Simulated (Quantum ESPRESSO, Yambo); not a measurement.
GeH (chair-type functionalised monolayer), treated twice.

The cell holds 4 atoms: 2 Ge and 2 H. Its edges and angles: a = 4.071 Å, b = 4.071 Å, c = 17.000 Å, α = 90.0°, β = 90.0°, γ = 120.0°. Vacuum lies along c.

```xyz
4
Lattice="4.0713 0.0000 0.0000 -2.0357 3.5259 0.0000 0.0000 0.0000 17.0000" Properties=species:S:1:pos:R:3
Ge    0.0000    2.3506    8.8676
Ge    2.0357    1.1753    8.1324
H     0.0000    2.3506   10.4189
H     2.0357    1.1753    6.5811
```

The structure was relaxed with PBE. The runs that relaxed it are not among those shown.

The first (Yambo, G0W0 on PBE, norm-conserving files, 6×6×1 mesh, 173 bands, screening to 108.8 eV, Godby-Needs plasmon pole) moved the gap on the mesh from 1.01 eV to 2.14 eV.

What gap does the second give (Yambo, one-shot Hartree-Fock on PBE, norm-conserving files, 6×6×1 mesh, 173 bands, static)?

5.59 eV, that is +3.45 eV from the first. Without screening, exchange opens the gap far too much.

The many-body steps are scalar-relativistic: spin-orbit coupling is not in them.

Measured cost of this study's runs, whether or not they are used above (GeH, 4 atoms, cutoff 116 Ry), all on 4 MPI ranks of Arm Neoverse V1, shared host:

| program | run | level | k-mesh | bands | wall time |
| --- | --- | --- | --- | --- | --- |
| Quantum ESPRESSO's pw.x | SCF | PBE | 9×9×1 | – | 60 s |
| Quantum ESPRESSO's pw.x | states at fixed density | PBE | 6×6×1 | 347 | 6.1 min |

Each time is that of one step. Some steps read the files of earlier runs, which need not all be listed here.

[Paths, hosts, dates, memory and timing lines, banners, echoed tables and standing remarks are left out of the program output.]

[Logs are printed without paths, hosts, clocks, repeated set-up lines and the standing remarks that a program may print on its own settings, such as how far it seeks lower states.]

[Runs of the session that timed out or met a known fault of the program may be left out.]

[Hosts, paths, dates, database ids (printed as entryN), source tags and the programs' standing remarks are cut or masked in the printed files.]

[This study's Quantum ESPRESSO runs used version 7.5.]
